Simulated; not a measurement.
# TlSbS3 (model cell, started as cubic perovskite with Sb in the octahedra), mode at q = (-0.5, -0.5, -0.5) of 141.1i cm⁻¹, pattern of space group no. 74: energy from the parent against largest atomic shift, fitted and tested on a withheld row

System: TlSbS3 (model cell, started as cubic perovskite with Sb in the octahedra), mode at q = (-0.5, -0.5, -0.5) of 141.1i cm⁻¹, pattern of space group no. 74, 2 Tl, 2 Sb and 6 S in the cell. Cell as run: a = 7.009, b = 7.009, c = 7.009 Å, angles 90.0, 60.0, 60.0°, 10 atoms. From the study “TlSbS3 (model cell, started as cubic perovskite with Sb in the octahedra): following an unstable mode”.

Method: DFT LDA, scalar-relativistic, plane waves, PAW; PAW set soft_1. Settings shared by all rows: cutoff 420 eV, 8×8×8 k-mesh, Methfessel-Paxton occupations, smearing width 0.2 eV. Each path keeps the symmetry of its pattern, so a lower phase may lie along a pattern not tried. Spin-orbit coupling is left out, which can matter for the heavy elements here. The starting cell was built on a prototype and not taken from a measurement, so the phase need not exist.

The table, with one value held back:

```
largest atomic shift (Å)  energy from the parent (meV/atom)
                       0                               0.00
                    0.04                                  ?
                    0.08                              -2.55
                    0.14                              -7.42
                    0.22                             -16.03
                    0.32                             -26.29
                    0.45                             -32.67
                     0.6                             -22.52
```

**Question.** Choose a law, fit it, and give the withheld energy from the parent (largest atomic shift = 0.04 Å).

**Law.** Measured from the parent, where it is zero, the energy is expanded in even powers of the amplitude, as for a mode whose two signs are alike. In symbols, E = c2 u² + c4 u⁴ + c6 u⁶, with energy from the parent in meV/atom.

**Fit.** Least squares on 6 rows gives c2 = -392.045, c4 = 1434.15 and c6 = -1441.67.

```
largest atomic shift (Å)  computed      fit  computed − fit
                    0.08     -2.55   -2.451          -0.099
                    0.14     -7.42   -7.144          -0.276
                    0.22    -16.03  -15.779          -0.251
                    0.32    -26.29  -26.655           0.365
                    0.45    -32.67  -32.551          -0.119
                     0.6    -22.52  -22.533           0.013
```

The quadratic term is negative, so the parent is unstable along this mode; the fit's minimum lies at u = 0.439 Å, 32.6 meV/atom down.

**Prediction.** At largest atomic shift = 0.04 Å the law predicts -0.624 meV/atom. The computed value is -0.64 meV/atom, 0.016 below the prediction. The row lies between zero, where the law vanishes, and the first fitted row, so this is an interpolation. The miss is smaller than the rms residual of the fit, 0.222.

Wall times in the study that this comes from, which may hold more runs than are used here (LDA, TlSbS3, cutoff 420 eV), all on 4 threads of Arm Neoverse V1, shared host:

| run | atoms | k-mesh | q-mesh | runs | wall time |
| --- | --- | --- | --- | --- | --- |
| SCF | 5 | 4×4×4 to 8×8×8 | – | 2 | 1.3 to 14 s each |
| cell relaxation | 5 | 8×8×8 | – | 3 | 5.1 to 9.7 s each |
| DFPT phonons | 5 | 8×8×8 | various | 2 | 55 s to 4.2 min each |
| SCF | 10 | 8×6×6 to 8×8×8 | – | 51 | 6.1 to 35 s each |
| cell relaxation | 10 | 6×6×6 to 8×8×8 | – | 10 | 30 s to 6.9 min each |
| DFPT phonons | 10 | 6×6×6 to 8×8×8 | – | 5 | 8.1 to 20 min each |

[Logs are printed without paths, hosts, clocks, repeated set-up lines and the standing remarks that a program may print on its own settings, such as how far it seeks lower states.]

[Hosts, paths, dates, database ids (printed as entryN), source tags and the programs' standing remarks are cut or masked in the printed files.]
